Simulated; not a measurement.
## H-GeGe-H chair bilayer (AA) in a perpendicular field

Aim: how the H-GeGe-H chair bilayer (AA) screens a field along its normal, and what the field does to its bands. A positive field points along +c.

Method: plane-wave DFT, PBE-D3(BJ), built-in PAW.

This is a report of a sequence of runs, with most program output left out.

## 1. The starting structure

The cell holds 8 atoms: 4 H and 4 Ge. Cell: a = 3.960 Å, b = 3.960 Å, c = 50.840 Å, α = 90.0°, β = 90.0°, γ = 120.0°. Regions: layer 1: H-GeGe-H chair, 4 atoms (2 H and 2 Ge); layer 2: H-GeGe-H chair, 4 atoms (2 H and 2 Ge). Vacuum lies along c.

## 2. Relaxation

The starting cell is a guess, so the in-plane lattice and the atoms are relaxed first, with the slab cut off from its images along the normal.

Contents of input.yaml:

```yaml
crystal:
  lattice:
    - [3.96, 0.0, 0.0]
    - [-1.98, 3.429460599, 0.0]
    - [0.0, 0.0, 50.8399999975]
  atoms:
    - { symbol: H, position: [0.6666666667, 0.3333333333, 0.4022423289] }
    - { symbol: Ge, position: [0.6666666667, 0.3333333333, 0.4319433517] }
    - { symbol: Ge, position: [0.3333333333, 0.6666666667, 0.4476789929] }
    - { symbol: H, position: [0.3333333333, 0.6666666667, 0.4773800157] }
    - { symbol: H, position: [0.6666666667, 0.3333333333, 0.5226199843] }
    - { symbol: Ge, position: [0.6666666667, 0.3333333333, 0.5523210071] }
    - { symbol: Ge, position: [0.3333333333, 0.6666666667, 0.5680566483] }
    - { symbol: H, position: [0.3333333333, 0.6666666667, 0.5977576711] }
  periodic: [true, true, false]
kpoints:
  mp_grid: { grid: [12, 12, 1] }
hamiltonian:
  xc: pbe
  dispersion: d3bj
scf:
  occupations: { method: fermi_dirac, width: 0.05 }
  convergence: { dr2_threshold: 1.0e-09 }
relax:
  f_tol: 0.004
  max_steps: 90
  cell: {}
output:
  write_potential: true
  write_density: true
  volumetric_format: npy
```

Launch:

```
$ dft run input.yaml --threads 2 --pin off --max-ram 3072MiB --backend cpu --events-out ev --progress --plain --runs-dir out
```

Wall time 6.3 min (2 threads of Arm Neoverse N1, shared host); peak memory 1.1 GiB; 12 min of CPU time.

Relaxation path:

```
step  energy less that of the first step (eV)  largest force component (eV/Å)  volume (Å³)
   1                                   0.0000                          0.7476       690.44
   2                                  -0.0944                          0.2133       711.55
   3                                  -0.1218                          0.0938       723.04
   4                                  -0.1435                          0.1016       725.18
   5                                  -0.1519                          0.0550       722.05
   6                                  -0.1507                          0.1422       714.92
   7                                  -0.1532                          0.0082       721.23
   8                                  -0.1535                          0.0175       719.21
   9                                  -0.1536                          0.0090       720.66
  10                                  -0.1536                          0.0049       720.85
  11                                  -0.1536                          0.0000       720.69
 12*                                  -0.1568                          0.0008       720.69
```

Relaxation steps marked * repeat the geometry before them on a plane-wave basis chosen anew for their cell, so energy and pressure can jump there. Relaxation step 6 was tried and not accepted.

The run keeps the 12 symmetry operations that it works with, so distortions that break them were not tested.

```
cell as run  before  after  change
      a (Å)   3.960  4.046  +2.2 %
      b (Å)   3.960  4.046  +2.2 %
```

The atoms that moved most (Å, along periodic axes as changes of fractional coordinates times the final cell, across vacuum about the mean position):

```
atom     dx     dy      dz  length
 Ge2  0.000  0.000   0.663   0.663
 Ge7  0.000  0.000  -0.663   0.663
  H5  0.000  0.000  -0.636   0.636
  H4  0.000  0.000   0.636   0.636
  H1  0.000  0.000   0.623   0.623
  H8  0.000  0.000  -0.623   0.623
 Ge6  0.000  0.000  -0.599   0.599
 Ge3  0.000  0.000   0.599   0.599
```

The lattice constant a goes from 3.960 to 4.046 Å.

## 3. Atoms held, field 0, start network

A sawtooth potential applies the field, turning back in the middle of the vacuum. With the dipole correction the typed value is the field outside the slab. The induced dipole is small, so the SCF threshold is tight.

The cell differs from the one that the last finished run ended in (c 50.840 → 26.695 Å).

Contents of input.yaml:

```yaml
crystal:
  lattice:
    - [4.0458114007, 0.0, 0.0]
    - [-2.0229057003, 3.5037754519, 0.0]
    - [0.0, 0.0, 26.6946288724]
  atoms:
    - { symbol: H, position: [0.6666666667, 0.3333333333, 0.337146474] }
    - { symbol: Ge, position: [0.6666666667, 0.3333333333, 0.3952334839] }
    - { symbol: Ge, position: [0.3333333333, 0.6666666667, 0.4228055319] }
    - { symbol: H, position: [0.3333333333, 0.6666666667, 0.4807549724] }
    - { symbol: H, position: [0.6666666667, 0.3333333333, 0.5192450276] }
    - { symbol: Ge, position: [0.6666666667, 0.3333333333, 0.5771944681] }
    - { symbol: Ge, position: [0.3333333333, 0.6666666667, 0.6047665161] }
    - { symbol: H, position: [0.3333333333, 0.6666666667, 0.662853526] }
kpoints:
  mp_grid: { grid: [12, 12, 1] }
  band_path:
    path: [[0, 0, 0], [0.5, 0, 0], [0.33333333, 0.33333333, 0], [0, 0, 0]]
    npoints: 16
hamiltonian:
  xc: pbe
  dispersion: d3bj
scf:
  occupations: { method: fermi_dirac, width: 0.02585 }
  convergence: { dr2_threshold: 1.0e-10 }
efield:
  axis: 3
  dipole_correction: true
  ramp_position: 0.97
  ramp_width: 0.06
  amplitude: 0
output:
  dos: { projected: true, e_range: [-6, 5] }
  write_potential: true
  write_density: true
  volumetric_format: npy
  elf: true
```

Elapsed: 53 s, on 2 threads; peak memory 0.76 GiB; 1.7 min of CPU time.

Numbers from this step:

| Property | Result |
| --- | --- |
| gap on the k-mesh | 0.9777 eV |
| dipole along the normal | -9.64e-6 e·Å |
| gap along the path | 0.9777 eV |
| smallest direct gap along the path | 0.9777 eV |
| ionisation energy, upper face | 4.894 eV |
| electron affinity, upper face | 3.917 eV |
| gap, the smaller of path and mesh | 0.9777 eV |

Running mean over a fixed 2.5 Å (it still follows the layers) of the planar mean; the ramp of the sawtooth is left out. Electron's electrostatic potential energy less the Fermi level against z:

z (Å), electron's electrostatic potential energy less the Fermi level (eV) and a bar from the least value:
```
      3.5       4.39 ##############################
      4.0       4.39 ##############################
      4.5       4.39 ##############################
      5.0       4.39 ##############################
      5.5       4.39 ##############################
      6.0       4.39 ##############################
      6.5       4.39 ##############################
      7.0       4.36 ##############################
      7.5       4.21 #############################
      8.0       3.79 ############################
      8.5       3.27 ##########################
      9.0       1.89 ######################
      9.5      -0.47 ###############
     10.0      -3.08 #######
     10.5      -4.72 ##
     11.0      -5.22 
     11.5      -4.32 ###
     12.0      -2.35 #########
     12.5       0.10 #################
     13.0       1.74 ######################
     13.5       2.11 #######################
     14.0       0.84 ###################
     14.5      -1.36 ############
     15.0      -3.70 #####
     15.5      -5.00 #
     16.0      -5.09 
     16.5      -3.86 ####
     17.0      -1.53 ############
     17.5       1.08 ####################
     18.0       2.86 #########################
     18.5       3.63 ############################
     19.0       4.06 #############################
     19.5       4.32 ##############################
     20.0       4.38 ##############################
     20.5       4.39 ##############################
     21.0       4.39 ##############################
     21.5       4.39 ##############################
     22.0       4.39 ##############################
     22.5       4.39 ##############################
     23.0       4.39 ##############################
     23.5       4.39 ##############################
```

The density of states has structure finer than the step of the table below, so its rows give means over 0.25 eV, whole bins alone (the curve runs from -6 to 2.46 eV). Peaks (eV: height): -4.240: 5.26, -3.770: 9.11, -3.440: 9.54, -3.350: 15.7, -3.190: 15.5, 2.020: 2.75.

Table of density of states by energy, zero at the Fermi level of the run, which the smearing sets inside the gap; means over each step:

```
energy (eV)  density of states (states/eV a cell)
      -4.75                                     0
      -4.50                                  1.62
      -4.25                                  3.11
      -4.00                                  1.40
      -3.75                                  6.21
      -3.50                                  5.12
      -3.25                                  8.91
      -3.00                                  4.50
      -2.75                                  3.28
      -2.50                                  2.65
      -2.25                                  2.87
      -2.00                                  2.72
      -1.75                                  1.79
      -1.50                                  1.41
      -1.25                                  1.13
      -1.00                                 0.932
      -0.75                                 0.714
      -0.50                                 0.172
      -0.25                                     0
       0.00                                     0
       0.25                                     0
       0.50                               0.00497
       0.75                                0.0358
       1.00                                 0.100
       1.25                                 0.225
       1.50                                  1.28
       1.75                                  2.28
       2.00                                  2.66
       2.25                                  2.11
```

Projected DOS per atom over height of the atomic layer and energy from the Fermi level. Layers: H Ge Ge H H Ge Ge H from below.

Ten even steps from '_' (0.00 states/eV) to '@' (1.09 states/eV), each cell a mean:
```
__====____====__
__++++____++++__
__::::____::::__
________________
________________
________________
________________
________________
__....____....__
__::::____::::__
__----____----__
__++++____++++__
__++++____++++__
..++++::::++++..
**@@%%++++%%@@**
--%%%%====%%%%--
--##++....++##--
__==++::::++==__
________________
________________
________________
________________
```
Columns: height of the atomic layer (Å) from 9 to 17.7 (not evenly spaced); rows upwards: energy from the Fermi level (eV) from -5.96 to 2.41.

The electronic bands at the labelled points (eV, zero at the Fermi level of the run, which the smearing sets inside the gap):

```
  point  band 27  band 28  band 29  band 30  band 31  band 32  band 33  band 34
      Γ    -0.55    -0.55    -0.50    -0.50     0.48     0.76     3.35     3.60
halfway    -3.12    -2.64    -1.47    -1.41     1.67     1.92     3.41     4.01
      M    -3.44    -3.19    -2.07    -2.01     1.36     1.44     3.11     3.51
halfway    -3.56    -3.22    -2.98    -2.94     2.84     2.99     3.46     3.62
      K    -3.82    -3.73    -3.33    -3.33     3.28     3.48     3.48     4.34
halfway    -3.16    -2.83    -2.15    -2.04     3.12     3.18     3.30     3.39
      Γ    -0.55    -0.55    -0.50    -0.50     0.48     0.76     3.35     3.60
```

Valence density in the ca plane at fractional y = 0.333, with atoms of H and Ge within 0.2 Å of it. It is the smooth field of the valence electrons, not physical close to the nuclei.

Ten steps, logarithmic in the rise over the least value, from '0' (0 e/Å³) to '9' (40 e/Å³), each cell a mean:
```
00000000000000000000000111100000000001110000
00000000000000000000111232100000001113311000
00000000000000000001222586310000122247731000
00000000000000000002322698310000133259951000
00000000000000000001222476210000122237631000
00000000000000000000011122100000000112211000
00000000000000000000000011100000000001110000
00000000000000000000000001100000000000110000
00000000000000000000000000000000000000000000
00000000000000000000000000000000000000000000
00000000000000000000000001100000000000110000
```
Columns run along c (16.0 Å, from fractional 0.07 to 0.67 of the cell), rows up along a (4.0 Å). Atoms in or near the plane, at fractional coordinates: H at (0.34, 0.67), Ge at (0.40, 0.67), H at (0.52, 0.67), Ge at (0.58, 0.67).

Electrostatic potential energy in the ca plane at fractional y = 0.333, with atoms of H and Ge within 0.2 Å of it. With pseudopotentials it is smooth inside the atoms' cores, unlike the true potential.

Values in eV, 6 rows by 16 columns, each cell a mean:
```
  3   3   3   3   3   3   3   1 -10  -9   1   2   0 -12  -7   2
  3   3   3   3   3   3   1 -18 -29 -28   0  -1 -18 -33 -22   1
  3   3   3   3   3   3   2 -10 -25 -24   0   0 -11 -30 -18   2
  3   3   3   3   3   3   3   2  -5  -5   1   3   1  -6  -3   2
  3   3   3   3   3   3   3   3   1  -2   0   3   3   1  -3   1
  3   3   3   3   3   3   3   3   1  -2   0   3   2   0  -2   1
```
Columns run along c (16.0 Å, from fractional 0.07 to 0.67 of the cell; values clipped at the 3rd and 97th percentile), rows up along a (4.0 Å). Atoms in or near the plane, at fractional coordinates: H at (0.34, 0.67), Ge at (0.40, 0.67), H at (0.52, 0.67), Ge at (0.58, 0.67).

ELF in the ca plane at fractional y = 0.333, with atoms of H and Ge within 0.2 Å of it. It is the smooth field of the valence electrons, not physical close to the nuclei.

Ten even steps from '0' (0.00 × 1e-1) to '9' (9.99 × 1e-1), each cell a mean:
```
00000000000000013677643346652100144334566310
00000000000000157999984323453001798532345310
00000000000000379999995101343005999620024310
00000000000001379999995100243006999610023310
00000000000000379999995201343004999620134310
00000000000000147999974334553001688533345310
00000000000000002566533456652100133334665310
00000000000000000011101356542110000135664322
00000000000000000000001245432232000024543324
00000000000000000000001245432232000024543323
00000000000000000011111356642110000135665322
```
Columns run along c (16.0 Å, from fractional 0.07 to 0.67 of the cell), rows up along a (4.0 Å). Atoms in or near the plane, at fractional coordinates: H at (0.34, 0.67), Ge at (0.40, 0.67), H at (0.52, 0.67), Ge at (0.58, 0.67).

The gap is 0.98 eV, with the valence edge 4.89 eV and the conduction edge 3.92 eV under the upper vacuum level.

## 4. Atoms held, field 0.1 V/Å

Edit input.yaml of step 3 so:

```diff
@@ -28,7 +28,6 @@
   dipole_correction: true
-  ramp_position: 0.97
-  ramp_width: 0.06
-  amplitude: 0
+  ramp_position: 0.9255
+  ramp_width: 0.1491
+  amplitude: 0.1
 output:
-  dos: { projected: true, e_range: [-6, 5] }
   write_potential: true
@@ -36,2 +35 @@
   volumetric_format: npy
-  elf: true
```

Run time: 54 s. Hardware: 2 threads; peak memory 0.67 GiB; 1.8 min of CPU time.

The dipole is 0.0585 e·Å, and the gap 0.926 eV.

## 5. Atoms held, field -0.1 V/Å

Edit input.yaml of step 4 so:

```diff
@@ -30,3 +30,3 @@
   ramp_width: 0.1491
-  amplitude: 0.1
+  amplitude: -0.1
 output:
```

The job ended after 54 s (2 threads; peak memory 0.67 GiB).

The dipole is -0.0585 e·Å, and the gap 0.926 eV.

## 6. Single point, field 0.2 V/Å

Edit input.yaml of step 5 so:

```diff
@@ -30,3 +30,3 @@
   ramp_width: 0.1491
-  amplitude: -0.1
+  amplitude: 0.2
 output:
```

Wall time 55 s (2 threads); peak memory 0.67 GiB; 1.8 min of CPU time.

The dipole is 0.117 e·Å, and the gap 0.836 eV.

(Continued in part 2 of 2.)

[Logs are printed without paths, hosts, clocks, repeated set-up lines and the standing remarks that a program may print on its own settings, such as how far it seeks lower states.]

[Hosts, paths, dates, database ids (printed as entryN), source tags and the programs' standing remarks are cut or masked in the printed files.]

[Maps of the electrostatic potential energy from the program leave out the sawtooth potential of an applied field or a dipole correction, so their vacuum need not be flat; planar profiles and work functions include it.]
